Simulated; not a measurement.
## Ti2CF2 monolayer: heat capacity C_V against temperature, fitted and tested on a withheld row

System: Ti2CF2 monolayer, 1 C, 2 Ti and 2 F in the cell. Cell as run: a = 3.055, b = 3.055, c = 33.200 Å, angles 90.0, 90.0, 120.0°, 5 atoms. From the study “Lattice dynamics of Ti2CF2 monolayer”.

Method: DFT PBE, scalar-relativistic, plane waves, PAW. Settings shared by all rows: cutoff 420 eV, 20×20×1 k-mesh, 4×4×1 q-mesh, Methfessel-Paxton occupations, smearing width 0.15 eV. This run has no spin polarisation, although Ti can carry a moment. Values taken over the cell's volume include its vacuum. The program's warnings: symmetry narrowed by fft grid and vibrations at or below zero. In a sheet or slab the interpolated bending branch near Γ is rough, since the rotational sum rule isn't imposed. The starting cell was built on a prototype and not taken from a measurement. These are harmonic frequencies at zero temperature: anharmonic shifts, linewidths and thermal expansion are left out.

Harmonic thermodynamic functions per atom, from the density of states. Interpolated from a 4×4×1 q mesh.

Results; the value marked ? is withheld:

| temperature (K) | heat capacity C_V (J/mol-atom/K) |
| --- | --- |
| 0 | 0.00 |
| 100 | 7.22 |
| 200 | 15.64 |
| 300 | 19.56 |
| 400 | 21.54 |
| 500 | 22.62 |
| 600 | 23.27 |
| 700 | 23.68 |
| 800 | ? |
| 900 | 24.15 |
| 1000 | 24.29 |

**Question.** Choose a law, fit it, and give the withheld heat capacity C_V (temperature = 800 K).

**Law.** At high temperature the harmonic heat capacity approaches 3R as C_V = 3R (1 − Θ²/20T² + b/T⁴), a parabola in 1/T², with Θ the second-moment Debye temperature. Only rows above 0.85 × 3R are used. In symbols, C_V = c0 + c1 w + c2 w², w = 10⁴/T², with heat capacity C_V in J/mol-atom/K.

**Fit.** Least squares on 6 rows gives c0 = 24.9045, c1 = -62.9202 and c2 = 145.397.

| temperature (K) | w | computed | fit | computed − fit |
| --- | --- | --- | --- | --- |
| 400 | 0.0625 | 21.54 | 21.540 | 0.000 |
| 500 | 0.04 | 22.62 | 22.620 | 0.000 |
| 600 | 0.027778 | 23.27 | 23.269 | 0.001 |
| 700 | 0.020408 | 23.68 | 23.681 | -0.001 |
| 900 | 0.012346 | 24.15 | 24.150 | 0.000 |
| 1000 | 0.01 | 24.29 | 24.290 | 0.000 |

The intercept, 24.9, stands against 3R = 24.94 J/(mol K). From the linear term, Θ = √(−20 × 10⁴ c1 / c0) = 711 K.

**Prediction.** At temperature = 800 K, w = 0.015625, so the law predicts 23.957 J/mol-atom/K. The computed value is 23.96 J/mol-atom/K, within one unit of its last digit of the prediction. The row lies between fitted rows, so this is an interpolation. The miss is of the size of the rounding of the printed values.

Cost of the run (DFPT phonons, PBE, Ti2CF2, 5 atoms, k-mesh 20×20×1, cutoff 420 eV, q-mesh 4×4×1): 9.3 min of wall time on 8 threads of Intel Xeon 6975P-C (Granite Rapids), shared host.

[Hosts, paths, dates, database ids (printed as entryN), source tags and the programs' standing remarks are cut or masked in the printed files.]
